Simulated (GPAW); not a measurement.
Two runs on GaAs (honeycomb monolayer).

The cell holds 2 atoms: 1 Ga and 1 As. Its edges and angles: a = 3.972 Å, b = 3.972 Å, c = 11.400 Å, α = 90.0°, β = 90.0°, γ = 120.0°. Vacuum lies along c.

```xyz
2
Lattice="3.9722 0.0000 0.0000 -1.9861 3.4401 0.0000 0.0000 0.0000 11.4000" Properties=species:S:1:pos:R:3
Ga    0.0000    2.2934    5.4153
As    1.9861    1.1467    5.9847
```

The structure was relaxed with LDA. The runs that relaxed it are not among those shown.

The first (GPAW, one-shot HSE06 on LDA, PAW, 9×9×1 mesh, static) moved the gap on the mesh from 1.27 eV to 2.14 eV.

What gap does the second give (GPAW, one-shot Hartree-Fock on LDA, PAW, 9×9×1 mesh, static)?

6.67 eV, that is +4.54 eV from the first. Without screening, exchange opens the gap far too much.

Measured cost of this study's runs, whether or not they are used above (GPAW, GaAs, 2 atoms, k-mesh 9×9×1, cutoff 450 eV), all on 4 MPI ranks of Arm Neoverse V1, shared host:

| run | level | wall time |
| --- | --- | --- |
| SCF | LDA | 4.3 s |
| hybrid levels | HSE06 on LDA | 3.4 s |
| hybrid levels | Hartree-Fock on LDA | 4.4 s |

Each time is that of one step. Some steps read the files of earlier runs, which need not all be listed here.

[Paths, hosts, dates, memory and timing lines, banners, echoed tables and standing remarks are left out of the program output.]

[Logs are printed without paths, hosts, clocks, repeated set-up lines and the standing remarks that a program may print on its own settings, such as how far it seeks lower states.]

[Runs of the session that timed out or met a known fault of the program may be left out.]

[Hosts, paths, dates, database ids (printed as entryN), source tags and the programs' standing remarks are cut or masked in the printed files.]
